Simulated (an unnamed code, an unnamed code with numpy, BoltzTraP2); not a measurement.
# K3SeI (invented, antiperovskite type): deformation potentials from strained cells, part 2 of 2

Wanted: volume and shear deformation potentials of K3SeI (invented, antiperovskite type), with elastic constants from the same runs. The cell was relaxed beforehand at this level; its volume lies 20.0 % under that of the starting entry.

unnamed code; DFT PBE, scalar-relativistic, plane waves, PAW.

So far. Step 6 (Strained cell: along z, +0.5 %): At this level the gap is 1.70 eV on the k-mesh of the self-consistent run, which can miss the band edges. Step 7 (Strained cell: along z, -0.5 %): The run ends at a pressure of 0.05 GPa.

## (8) Strained cell: shear along [111], +0.5 %

A shear along [111] gives the trigonal potential and C44.

The cell differs from the one that the last finished run ended in (c 6.206 → 6.237 Å, α 90.0 → 89.4°, β 90.0 → 89.4°, γ 90.0 → 89.4°).

File input.yaml:

```yaml
crystal:
  lattice:
    - [6.237098625, 0.0311854931, 0.0311854931]
    - [0.0311854931, 6.237098625, 0.0311854931]
    - [0.0311854931, 0.0311854931, 6.237098625]
  atoms:
    - { symbol: I, position: [0.0, 0.0, 0.0] }
    - { symbol: Se, position: [0.5, 0.5, 0.5] }
    - { symbol: K, position: [0.5, 0.5, 0.0] }
    - { symbol: K, position: [0.5, 0.0, 0.5] }
    - { symbol: K, position: [0.0, 0.5, 0.5] }
kpoints:
  mp_grid: { grid: [4, 4, 4] }
hamiltonian:
  xc: pbe
scf:
  occupations: { method: gaussian, width: 0.01 }
  n_extra_bands: 9
output:
  forces: true
  stress: true
  eigenvalues: true
  eigenstates: { kpoints: [[0.0, 0.0, 0.0], [0.0, 0.0, 0.0]] }
  write_potential: true
  volumetric_format: npy
```

Launch:

```
$ dft run input.yaml --threads 4 --pin off --max-ram 9216MiB --backend cpu --events-out ev --progress --plain --runs-dir out
```

Numbers of over 12 decimals in the logs are rounded to 6 here.

The log of the run:

```text
[...]
Crystal: 5 atoms, lattice volume = 242.614 Å³
Basis set: ecut = 420 eV, 4765 PW (Γ), exchange–correlation on 90×90×90 points (8 copies of the dense FFT grid, shifted against one another)
Bands: 39, of which v1, the nominal top of the filled ones, is band 30 counted from 1 (29 counted from 0)
Symmetry: 12 space group operations
[...]
k-points: 13 of 64
[...]
k-point 0: bands = [... 26 lower, 0.5684, 2.1308, 2.1437, 2.1437, 3.8425, 5.7111, 5.7111, 6.7062, ... 5 higher]
  k-point 1: bands = [... 26 lower, 0.5715, 1.7520, 2.0873, 2.0932, 4.3942, 5.9654, 5.9695, 6.8811, ... 5 higher]
  k-point 2: bands = [... 26 lower, 0.5763, 1.4403, 2.0407, 2.0443, 5.2329, 5.7125, 6.3748, 7.1630, ... 5 higher]
  k-point 12: bands = [... 26 lower, 0.4510, 1.3615, 1.3853, 1.3853, 6.3957, 6.4833, 6.4833, 6.8120, ... 5 higher]
[key lines of the parts left out:]
SCF converged after 7 iterations
Free energy (F): -17601.174400 eV
Fermi energy:    2.993164 eV
P = ⅓ Tr σ = -0.0078 GPa (-0.078 kbar)
```

Wall time 2.4 s (4 threads of Arm Neoverse V2, shared host); peak memory 0.61 GiB.

From the run's Fermi level; bands 1 to 30 are filled. Levels at the listed points:

```tsv
k1	k2	k3	band 28 (eV)	band 29 (eV)	band 30 (eV)	band 31 (eV)	band 32 (eV)	band 33 (eV)
0	0	0	-0.8623	-0.8494	-0.8494	0.8494	2.718	2.718
0	0	0	-0.8623	-0.8494	-0.8494	0.8494	2.718	2.718
```

The run ends at a pressure of -0.01 GPa.

## (9) Strained cell: shear along [111], -0.5 %

The same strain reversed: the difference of the two runs gives the linear term.

The cell differs from the one that the last finished run ended in (α 89.4 → 90.6°, β 89.4 → 90.6°, γ 89.4 → 90.6°).

input.yaml, as its differences from that of step 8:

```diff
@@ -2,5 +2,5 @@
   lattice:
-    - [6.237098625, 0.0311854931, 0.0311854931]
-    - [0.0311854931, 6.237098625, 0.0311854931]
-    - [0.0311854931, 0.0311854931, 6.237098625]
+    - [6.237098625, -0.0311854931, -0.0311854931]
+    - [-0.0311854931, 6.237098625, -0.0311854931]
+    - [-0.0311854931, -0.0311854931, 6.237098625]
   atoms:
```

The log of the run:

```text
[...]
Crystal: 5 atoms, lattice volume = 242.614 Å³
Basis set: ecut = 420 eV, 4751 PW (Γ), exchange–correlation on 90×90×90 points (8 copies of the dense FFT grid, shifted against one another)
Bands: 39, of which v1, the nominal top of the filled ones, is band 30 counted from 1 (29 counted from 0)
Symmetry: 12 space group operations
[...]
k-points: 13 of 64
[...]
k-point 0: bands = [... 26 lower, 0.5664, 2.1350, 2.1350, 2.1486, 3.8425, 5.7110, 5.7110, 6.7098, ... 5 higher]
  k-point 1: bands = [... 26 lower, 0.5710, 1.7521, 2.0871, 2.0936, 4.3942, 5.9654, 5.9695, 6.8813, ... 5 higher]
  k-point 2: bands = [... 26 lower, 0.5757, 1.4404, 2.0407, 2.0445, 5.2328, 5.7125, 6.3747, 7.1636, ... 5 higher]
  k-point 12: bands = [... 26 lower, 0.4526, 1.3695, 1.3695, 1.3934, 6.4249, 6.4249, 6.5122, 6.8123, ... 5 higher]
[key lines of the parts left out:]
SCF converged after 6 iterations
Free energy (F): -17601.174384 eV
Fermi energy:    2.995563 eV
P = ⅓ Tr σ = -0.0078 GPa (-0.078 kbar)
```

Elapsed: 2.4 s, on 4 threads; peak memory 0.61 GiB; 8.6 s of CPU time.

From the run's Fermi level; bands 1 to 30 are filled. Levels at the listed points:

```tsv
k1	k2	k3	band 28 (eV)	band 29 (eV)	band 30 (eV)	band 31 (eV)	band 32 (eV)	band 33 (eV)
0	0	0	-0.8606	-0.8606	-0.8469	0.8469	2.715	2.715
0	0	0	-0.8606	-0.8606	-0.8469	0.8469	2.715	2.715
```

The run ends at a pressure of -0.01 GPa.

## (10) Deformation potentials

Levels of different cells share no zero. Differences between bands need none; single edges are taken against the potential at the nuclei and a deep semicore band.

This step: DFT PBE, scalar-relativistic, plane waves, PAW (unnamed code with numpy post-processing).

Numbers from this step:

```yaml
bulk_modulus: 10.7 GPa
conduction_volume_potential: -0.327 eV, from the deepest semicore band
valence_volume_potential: 0.062 eV, from the deepest semicore band
c11: 27.8 GPa
c12: 2.1 GPa
c44: 3.2 GPa
shear_deformation_potential_b: -0.866 eV (Bir-Pikus, valence band at Γ)
shear_deformation_potential_d: -0.511 eV (Bir-Pikus, valence band at Γ)
effective_acoustic_potentials: 0.33, 1.59 eV, electrons and holes, as the scattering model takes them: the volume part, with a shear part where a uniaxial potential or b and d were obtained; below cubic symmetry the r.m.s. over the strain directions that were run, each counted once
volume_deformation_potential_of_the_gap: -0.389 eV, dE_gap/dlnV
pressure_coefficient_of_the_gap: 36.4 meV/GPa
```

Central differences at +-0.005; hydro per unit volume strain; trig: xy = yz = xz; mean over a degenerate set; potential at the nuclei: smooth potential under a Gaussian of 0.2 Å, mean over atoms; neither reference gives absolute potentials. Deformation, by row:

```tsv
strain	band	point	kx (Å⁻¹)	ky (Å⁻¹)	kz (Å⁻¹)	dE/d(strain), from the electrostatic potential at the nuclei (eV)	the same from the deepest semicore band (eV)	lowest branch less the mean (eV)	highest branch less the mean (eV)
hydro	conduction	Γ	0	0	0	0.258	-0.327	-	-
hydro	valence	Γ	0	0	0	0.647	0.062	0	0
zz	conduction	Γ	0	0	0	0.261	-0.316	-	-
zz	valence	Γ	0	0	0	0.644	0.067	-1.733	0.866
trig	conduction	Γ	0	0	0	0.004	0.025	-	-
trig	valence	Γ	0	0	0	-0.009	0.012	-1.77	0.885
```

One per cent more volume, by uniform scaling, moves the gap of 1.70 eV by -4 meV.

## (11) Results

```
bulk modulus                            : 10.7 GPa
conduction volume potential             : -0.327 eV, from the deepest semicore band
valence volume potential                : 0.062 eV, from the deepest semicore band
C11                                     : 27.8 GPa
C12                                     : 2.1 GPa
C44                                     : 3.2 GPa
shear deformation potential b           : -0.866 eV (Bir-Pikus, valence band at Γ)
shear deformation potential d           : -0.511 eV (Bir-Pikus, valence band at Γ)
effective acoustic potentials           : 0.33, 1.59 eV, electrons and holes, as the scattering model takes them: the volume part, with a shear part where a uniaxial potential or b and d were obtained; below cubic symmetry the r.m.s. over the strain directions that were run, each counted once
volume deformation potential of the gap : -0.389 eV, dE_gap/dlnV
pressure coefficient of the gap         : 36.4 meV/GPa
```

In words: The gap changes by -0.39 eV per unit of uniform volume strain, and by 36 meV per GPa of hydrostatic pressure. Uniform shrinking of the cell opens the gap. Differences between bands need no reference. Shifts of a single edge depend on the reference, and neither one used here is absolute. Spin–orbit coupling is left out, which can shift and split bands of the heavier elements. The structure was built on a prototype and is not known to exist; its stability against other structures was not tested. A zone-centre mode is imaginary: this structure is unstable and would distort.

[Launcher and loader lines and one remark on files are left out of these logs.]

[Logs are printed without paths, hosts, clocks, repeated set-up lines and the standing remarks that a program may print on its own settings, such as how far it seeks lower states.]

[Hosts, paths, dates, database ids (printed as entryN), source tags and the programs' standing remarks are cut or masked in the printed files.]
